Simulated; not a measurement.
# AlN (P6_3mc): the host for defect calculations, part 2 of 4

Aim: the runs on the perfect crystal AlN (P6_3mc) that a defect calculation needs first.

Plane-wave PAW DFT, LDA; single point of the host's primitive cell on a dense mesh (the session's first sound run).

So far: The structure; Primitive cell on a dense mesh.

### Step 3. Self-consistent run

This step: plane-wave PAW DFT, LDA; single point of the defect-free supercell, a test of its k-points.

System of this step: AlN (P6_3mc). The cell holds 192 atoms: 96 Al and 96 N. Cell: a = 12.355 Å, b = 12.355 Å, c = 14.830 Å, α = 90.0°, β = 90.0°, γ = 120.0°.

pristine.sampling/input.yaml reads:

```yaml
crystal:
  lattice:
    - [12.3550845635, 0.0, 0.0]
    - [-6.1775422818, 10.6998170979, 0.0]
    - [0.0, 0.0, 14.8298143552]
  atoms:
    - { symbol: Al, position: [0.1666666667, 0.0833333333, 0.1656691832] }
    - { symbol: Al, position: [0.0833333333, 0.1666666667, 0.3323358498] }
    - { symbol: "N", position: [0.0833333333, 0.1666666667, 0.1263308168] }
    - { symbol: "N", position: [0.1666666667, 0.0833333333, 0.2929974835] }
    - { symbol: Al, position: [0.1666666667, 0.0833333333, 0.4990025165] }
    - { symbol: Al, position: [0.0833333333, 0.1666666667, 0.6656691832] }
    - { symbol: "N", position: [0.0833333333, 0.1666666667, 0.4596641502] }
    - { symbol: "N", position: [0.1666666667, 0.0833333333, 0.6263308168] }
    - { symbol: Al, position: [0.1666666667, 0.0833333333, 0.8323358498] }
    - { symbol: Al, position: [0.0833333333, 0.1666666667, 0.9990025165] }
    - { symbol: "N", position: [0.0833333333, 0.1666666667, 0.7929974835] }
    - { symbol: "N", position: [0.1666666667, 0.0833333333, 0.9596641502] }
    - { symbol: Al, position: [0.1666666667, 0.3333333333, 0.1656691832] }
    - { symbol: Al, position: [0.0833333333, 0.4166666667, 0.3323358498] }
    - { symbol: "N", position: [0.0833333333, 0.4166666667, 0.1263308168] }
    - { symbol: "N", position: [0.1666666667, 0.3333333333, 0.2929974835] }
    - { symbol: Al, position: [0.1666666667, 0.3333333333, 0.4990025165] }
    - { symbol: Al, position: [0.0833333333, 0.4166666667, 0.6656691832] }
    - { symbol: "N", position: [0.0833333333, 0.4166666667, 0.4596641502] }
    - { symbol: "N", position: [0.1666666667, 0.3333333333, 0.6263308168] }
    - { symbol: Al, position: [0.1666666667, 0.3333333333, 0.8323358498] }
    - { symbol: Al, position: [0.0833333333, 0.4166666667, 0.9990025165] }
    - { symbol: "N", position: [0.0833333333, 0.4166666667, 0.7929974835] }
    - { symbol: "N", position: [0.1666666667, 0.3333333333, 0.9596641502] }
    - { symbol: Al, position: [0.1666666667, 0.5833333333, 0.1656691832] }
    - { symbol: Al, position: [0.0833333333, 0.6666666667, 0.3323358498] }
    - { symbol: "N", position: [0.0833333333, 0.6666666667, 0.1263308168] }
    - { symbol: "N", position: [0.1666666667, 0.5833333333, 0.2929974835] }
    - { symbol: Al, position: [0.1666666667, 0.5833333333, 0.4990025165] }
    - { symbol: Al, position: [0.0833333333, 0.6666666667, 0.6656691832] }
    - { symbol: "N", position: [0.0833333333, 0.6666666667, 0.4596641502] }
    - { symbol: "N", position: [0.1666666667, 0.5833333333, 0.6263308168] }
    - { symbol: Al, position: [0.1666666667, 0.5833333333, 0.8323358498] }
    - { symbol: Al, position: [0.0833333333, 0.6666666667, 0.9990025165] }
    - { symbol: "N", position: [0.0833333333, 0.6666666667, 0.7929974835] }
    - { symbol: "N", position: [0.1666666667, 0.5833333333, 0.9596641502] }
    - { symbol: Al, position: [0.1666666667, 0.8333333333, 0.1656691832] }
    - { symbol: Al, position: [0.0833333333, 0.9166666667, 0.3323358498] }
    - { symbol: "N", position: [0.0833333333, 0.9166666667, 0.1263308168] }
    - { symbol: "N", position: [0.1666666667, 0.8333333333, 0.2929974835] }
    - { symbol: Al, position: [0.1666666667, 0.8333333333, 0.4990025165] }
    - { symbol: Al, position: [0.0833333333, 0.9166666667, 0.6656691832] }
    - { symbol: "N", position: [0.0833333333, 0.9166666667, 0.4596641502] }
    - { symbol: "N", position: [0.1666666667, 0.8333333333, 0.6263308168] }
    - { symbol: Al, position: [0.1666666667, 0.8333333333, 0.8323358498] }
    - { symbol: Al, position: [0.0833333333, 0.9166666667, 0.9990025165] }
    - { symbol: "N", position: [0.0833333333, 0.9166666667, 0.7929974835] }
    - { symbol: "N", position: [0.1666666667, 0.8333333333, 0.9596641502] }
    - { symbol: Al, position: [0.4166666667, 0.0833333333, 0.1656691832] }
    - { symbol: Al, position: [0.3333333333, 0.1666666667, 0.3323358498] }
    - { symbol: "N", position: [0.3333333333, 0.1666666667, 0.1263308168] }
    - { symbol: "N", position: [0.4166666667, 0.0833333333, 0.2929974835] }
    - { symbol: Al, position: [0.4166666667, 0.0833333333, 0.4990025165] }
    - { symbol: Al, position: [0.3333333333, 0.1666666667, 0.6656691832] }
    - { symbol: "N", position: [0.3333333333, 0.1666666667, 0.4596641502] }
    - { symbol: "N", position: [0.4166666667, 0.0833333333, 0.6263308168] }
    - { symbol: Al, position: [0.4166666667, 0.0833333333, 0.8323358498] }
    - { symbol: Al, position: [0.3333333333, 0.1666666667, 0.9990025165] }
    - { symbol: "N", position: [0.3333333333, 0.1666666667, 0.7929974835] }
    - { symbol: "N", position: [0.4166666667, 0.0833333333, 0.9596641502] }
    - { symbol: Al, position: [0.4166666667, 0.3333333333, 0.1656691832] }
    - { symbol: Al, position: [0.3333333333, 0.4166666667, 0.3323358498] }
    - { symbol: "N", position: [0.3333333333, 0.4166666667, 0.1263308168] }
    - { symbol: "N", position: [0.4166666667, 0.3333333333, 0.2929974835] }
    - { symbol: Al, position: [0.4166666667, 0.3333333333, 0.4990025165] }
    - { symbol: Al, position: [0.3333333333, 0.4166666667, 0.6656691832] }
    - { symbol: "N", position: [0.3333333333, 0.4166666667, 0.4596641502] }
    - { symbol: "N", position: [0.4166666667, 0.3333333333, 0.6263308168] }
    - { symbol: Al, position: [0.4166666667, 0.3333333333, 0.8323358498] }
    - { symbol: Al, position: [0.3333333333, 0.4166666667, 0.9990025165] }
    - { symbol: "N", position: [0.3333333333, 0.4166666667, 0.7929974835] }
    - { symbol: "N", position: [0.4166666667, 0.3333333333, 0.9596641502] }
    - { symbol: Al, position: [0.4166666667, 0.5833333333, 0.1656691832] }
    - { symbol: Al, position: [0.3333333333, 0.6666666667, 0.3323358498] }
    - { symbol: "N", position: [0.3333333333, 0.6666666667, 0.1263308168] }
    - { symbol: "N", position: [0.4166666667, 0.5833333333, 0.2929974835] }
    - { symbol: Al, position: [0.4166666667, 0.5833333333, 0.4990025165] }
    - { symbol: Al, position: [0.3333333333, 0.6666666667, 0.6656691832] }
    - { symbol: "N", position: [0.3333333333, 0.6666666667, 0.4596641502] }
    - { symbol: "N", position: [0.4166666667, 0.5833333333, 0.6263308168] }
    - { symbol: Al, position: [0.4166666667, 0.5833333333, 0.8323358498] }
    - { symbol: Al, position: [0.3333333333, 0.6666666667, 0.9990025165] }
    - { symbol: "N", position: [0.3333333333, 0.6666666667, 0.7929974835] }
    - { symbol: "N", position: [0.4166666667, 0.5833333333, 0.9596641502] }
    - { symbol: Al, position: [0.4166666667, 0.8333333333, 0.1656691832] }
    - { symbol: Al, position: [0.3333333333, 0.9166666667, 0.3323358498] }
    - { symbol: "N", position: [0.3333333333, 0.9166666667, 0.1263308168] }
    - { symbol: "N", position: [0.4166666667, 0.8333333333, 0.2929974835] }
    - { symbol: Al, position: [0.4166666667, 0.8333333333, 0.4990025165] }
    - { symbol: Al, position: [0.3333333333, 0.9166666667, 0.6656691832] }
    - { symbol: "N", position: [0.3333333333, 0.9166666667, 0.4596641502] }
    - { symbol: "N", position: [0.4166666667, 0.8333333333, 0.6263308168] }
    - { symbol: Al, position: [0.4166666667, 0.8333333333, 0.8323358498] }
    - { symbol: Al, position: [0.3333333333, 0.9166666667, 0.9990025165] }
    - { symbol: "N", position: [0.3333333333, 0.9166666667, 0.7929974835] }
    - { symbol: "N", position: [0.4166666667, 0.8333333333, 0.9596641502] }
    - { symbol: Al, position: [0.6666666667, 0.0833333333, 0.1656691832] }
    - { symbol: Al, position: [0.5833333333, 0.1666666667, 0.3323358498] }
    - { symbol: "N", position: [0.5833333333, 0.1666666667, 0.1263308168] }
    - { symbol: "N", position: [0.6666666667, 0.0833333333, 0.2929974835] }
    - { symbol: Al, position: [0.6666666667, 0.0833333333, 0.4990025165] }
    - { symbol: Al, position: [0.5833333333, 0.1666666667, 0.6656691832] }
    - { symbol: "N", position: [0.5833333333, 0.1666666667, 0.4596641502] }
    - { symbol: "N", position: [0.6666666667, 0.0833333333, 0.6263308168] }
    - { symbol: Al, position: [0.6666666667, 0.0833333333, 0.8323358498] }
    - { symbol: Al, position: [0.5833333333, 0.1666666667, 0.9990025165] }
    - { symbol: "N", position: [0.5833333333, 0.1666666667, 0.7929974835] }
    - { symbol: "N", position: [0.6666666667, 0.0833333333, 0.9596641502] }
    - { symbol: Al, position: [0.6666666667, 0.3333333333, 0.1656691832] }
    - { symbol: Al, position: [0.5833333333, 0.4166666667, 0.3323358498] }
    - { symbol: "N", position: [0.5833333333, 0.4166666667, 0.1263308168] }
    - { symbol: "N", position: [0.6666666667, 0.3333333333, 0.2929974835] }
    - { symbol: Al, position: [0.6666666667, 0.3333333333, 0.4990025165] }
    - { symbol: Al, position: [0.5833333333, 0.4166666667, 0.6656691832] }
    - { symbol: "N", position: [0.5833333333, 0.4166666667, 0.4596641502] }
    - { symbol: "N", position: [0.6666666667, 0.3333333333, 0.6263308168] }
    - { symbol: Al, position: [0.6666666667, 0.3333333333, 0.8323358498] }
    - { symbol: Al, position: [0.5833333333, 0.4166666667, 0.9990025165] }
    - { symbol: "N", position: [0.5833333333, 0.4166666667, 0.7929974835] }
    - { symbol: "N", position: [0.6666666667, 0.3333333333, 0.9596641502] }
    - { symbol: Al, position: [0.6666666667, 0.5833333333, 0.1656691832] }
    - { symbol: Al, position: [0.5833333333, 0.6666666667, 0.3323358498] }
    - { symbol: "N", position: [0.5833333333, 0.6666666667, 0.1263308168] }
    - { symbol: "N", position: [0.6666666667, 0.5833333333, 0.2929974835] }
    - { symbol: Al, position: [0.6666666667, 0.5833333333, 0.4990025165] }
    - { symbol: Al, position: [0.5833333333, 0.6666666667, 0.6656691832] }
    - { symbol: "N", position: [0.5833333333, 0.6666666667, 0.4596641502] }
    - { symbol: "N", position: [0.6666666667, 0.5833333333, 0.6263308168] }
    - { symbol: Al, position: [0.6666666667, 0.5833333333, 0.8323358498] }
    - { symbol: Al, position: [0.5833333333, 0.6666666667, 0.9990025165] }
    - { symbol: "N", position: [0.5833333333, 0.6666666667, 0.7929974835] }
    - { symbol: "N", position: [0.6666666667, 0.5833333333, 0.9596641502] }
    - { symbol: Al, position: [0.6666666667, 0.8333333333, 0.1656691832] }
    - { symbol: Al, position: [0.5833333333, 0.9166666667, 0.3323358498] }
    - { symbol: "N", position: [0.5833333333, 0.9166666667, 0.1263308168] }
    - { symbol: "N", position: [0.6666666667, 0.8333333333, 0.2929974835] }
    - { symbol: Al, position: [0.6666666667, 0.8333333333, 0.4990025165] }
    - { symbol: Al, position: [0.5833333333, 0.9166666667, 0.6656691832] }
    - { symbol: "N", position: [0.5833333333, 0.9166666667, 0.4596641502] }
    - { symbol: "N", position: [0.6666666667, 0.8333333333, 0.6263308168] }
    - { symbol: Al, position: [0.6666666667, 0.8333333333, 0.8323358498] }
    - { symbol: Al, position: [0.5833333333, 0.9166666667, 0.9990025165] }
    - { symbol: "N", position: [0.5833333333, 0.9166666667, 0.7929974835] }
    - { symbol: "N", position: [0.6666666667, 0.8333333333, 0.9596641502] }
    - { symbol: Al, position: [0.9166666667, 0.0833333333, 0.1656691832] }
    - { symbol: Al, position: [0.8333333333, 0.1666666667, 0.3323358498] }
    - { symbol: "N", position: [0.8333333333, 0.1666666667, 0.1263308168] }
    - { symbol: "N", position: [0.9166666667, 0.0833333333, 0.2929974835] }
    - { symbol: Al, position: [0.9166666667, 0.0833333333, 0.4990025165] }
    - { symbol: Al, position: [0.8333333333, 0.1666666667, 0.6656691832] }
    - { symbol: "N", position: [0.8333333333, 0.1666666667, 0.4596641502] }
    - { symbol: "N", position: [0.9166666667, 0.0833333333, 0.6263308168] }
    - { symbol: Al, position: [0.9166666667, 0.0833333333, 0.8323358498] }
    - { symbol: Al, position: [0.8333333333, 0.1666666667, 0.9990025165] }
    - { symbol: "N", position: [0.8333333333, 0.1666666667, 0.7929974835] }
    - { symbol: "N", position: [0.9166666667, 0.0833333333, 0.9596641502] }
    - { symbol: Al, position: [0.9166666667, 0.3333333333, 0.1656691832] }
    - { symbol: Al, position: [0.8333333333, 0.4166666667, 0.3323358498] }
    - { symbol: "N", position: [0.8333333333, 0.4166666667, 0.1263308168] }
    - { symbol: "N", position: [0.9166666667, 0.3333333333, 0.2929974835] }
    - { symbol: Al, position: [0.9166666667, 0.3333333333, 0.4990025165] }
    - { symbol: Al, position: [0.8333333333, 0.4166666667, 0.6656691832] }
    - { symbol: "N", position: [0.8333333333, 0.4166666667, 0.4596641502] }
    - { symbol: "N", position: [0.9166666667, 0.3333333333, 0.6263308168] }
    - { symbol: Al, position: [0.9166666667, 0.3333333333, 0.8323358498] }
    - { symbol: Al, position: [0.8333333333, 0.4166666667, 0.9990025165] }
    - { symbol: "N", position: [0.8333333333, 0.4166666667, 0.7929974835] }
    - { symbol: "N", position: [0.9166666667, 0.3333333333, 0.9596641502] }
    - { symbol: Al, position: [0.9166666667, 0.5833333333, 0.1656691832] }
    - { symbol: Al, position: [0.8333333333, 0.6666666667, 0.3323358498] }
    - { symbol: "N", position: [0.8333333333, 0.6666666667, 0.1263308168] }
    - { symbol: "N", position: [0.9166666667, 0.5833333333, 0.2929974835] }
    - { symbol: Al, position: [0.9166666667, 0.5833333333, 0.4990025165] }
    - { symbol: Al, position: [0.8333333333, 0.6666666667, 0.6656691832] }
    - { symbol: "N", position: [0.8333333333, 0.6666666667, 0.4596641502] }
    - { symbol: "N", position: [0.9166666667, 0.5833333333, 0.6263308168] }
    - { symbol: Al, position: [0.9166666667, 0.5833333333, 0.8323358498] }
    - { symbol: Al, position: [0.8333333333, 0.6666666667, 0.9990025165] }
    - { symbol: "N", position: [0.8333333333, 0.6666666667, 0.7929974835] }
    - { symbol: "N", position: [0.9166666667, 0.5833333333, 0.9596641502] }
    - { symbol: Al, position: [0.9166666667, 0.8333333333, 0.1656691832] }
    - { symbol: Al, position: [0.8333333333, 0.9166666667, 0.3323358498] }
    - { symbol: "N", position: [0.8333333333, 0.9166666667, 0.1263308168] }
    - { symbol: "N", position: [0.9166666667, 0.8333333333, 0.2929974835] }
    - { symbol: Al, position: [0.9166666667, 0.8333333333, 0.4990025165] }
    - { symbol: Al, position: [0.8333333333, 0.9166666667, 0.6656691832] }
    - { symbol: "N", position: [0.8333333333, 0.9166666667, 0.4596641502] }
    - { symbol: "N", position: [0.9166666667, 0.8333333333, 0.6263308168] }
    - { symbol: Al, position: [0.9166666667, 0.8333333333, 0.8323358498] }
    - { symbol: Al, position: [0.8333333333, 0.9166666667, 0.9990025165] }
    - { symbol: "N", position: [0.8333333333, 0.9166666667, 0.7929974835] }
    - { symbol: "N", position: [0.9166666667, 0.8333333333, 0.9596641502] }
basis:
  ecutwfc: 420
  xc_grid: 2
hamiltonian:
  xc: lda
kpoints:
  mp_grid: { grid: [1, 1, 1] }
scf:
  occupations: { method: fermi_dirac, width: 0.01 }
  max_iter: 80
```

On the command line:

```console
$ dft run input.yaml --threads 4 --pin off --max-ram 14131MiB --backend cpu --events-out ev --progress --plain --runs-dir out
```

Numbers of over 12 decimals in the logs are rounded to 6 here.

Log:

```text
[...]
Crystal: 192 atoms, lattice volume = 1960.459 Å³
Basis set: ecut = 420 eV, 38359 PW (Γ), exchange–correlation on 180×180×200 points (8 copies of the dense FFT grid, shifted against one another)
Bands: 576, of which v1, the nominal top of the filled ones, is band 384 counted from 1 (383 counted from 0)
Symmetry: 576 space group operations
[...]
k-points: 1
[...]
SCF iter   1: F=—  HF=-85425.213376 eV  |F-HF|=—  |Δ(HF+E_count)|=         —  Δρ=8.52e-3  dr2=1.59e0  ethr=1.77e-3  ⟨swp⟩=6.0  Hψ=2621  notcnv=0  defer=54
[...]
SCF iter   3: F=—  HF=-85424.686976 eV  |F-HF|=—  |Δ(HF+E_count)|=   7.55e-2  Δρ=8.09e-4  dr2=7.90e-3  ethr=2.96e-5  ⟨swp⟩=2.0  Hψ=781  notcnv=0  defer=54
automatic band count: iteration 3 solves 445 bands in place of 576: the levels show a gap, and the empty bands left out lie too high to hold charge; the band table lists the bands solved (type scf.n_extra_bands for more)
SCF iter   4: F=—  HF=-85424.683675 eV  |F-HF|=—  |Δ(HF+E_count)|=   3.30e-3  Δρ=6.31e-5  dr2=4.05e-5  ethr=1.03e-6  ⟨swp⟩=2.0  Hψ=767  notcnv=0  defer=54
[...]
SCF iter   6: F=-85424.684036 eV  HF=-85424.684036 eV  |F-HF|=3.43e-9  |Δ(HF+E_count)|=   1.67e-7  Δρ=9.67e-7  dr2=9.49e-9  ethr=9.91e-11  ⟨swp⟩=1.0  Hψ=1223  notcnv=0
SCF 1 converged in 6 iterations: F = -85424.684036 eV  dr2 = 9.49e-9
[...]
SCF converged after 6 iterations
Free energy (F): -85424.684036 eV
[...]
Internal energy: -85424.684036 eV  (E = F + TS)
E sigma→0 (E₀):  -85424.684036 eV
Fermi energy:    9.320258 eV
[...]
```

Run time: 22 s. Hardware: 4 threads of Arm Neoverse V1, shared host; peak memory 2.7 GiB; 84 s of CPU time.

This step gave:

* energy over dense mesh: 0.008337 eV/atom

(Part 2 of 4 ends here.)

[Logs are printed without paths, hosts, clocks, repeated set-up lines and the standing remarks that a program may print on its own settings, such as how far it seeks lower states.]

[Hosts, paths, dates, database ids (printed as entryN), source tags and the programs' standing remarks are cut or masked in the printed files.]

[Runs of the host that timed out are not shown.]

[For some hosts the program warned that the k-mesh of the response run may be too coarse for force constants and the static dielectric constant; such warnings are not always shown.]
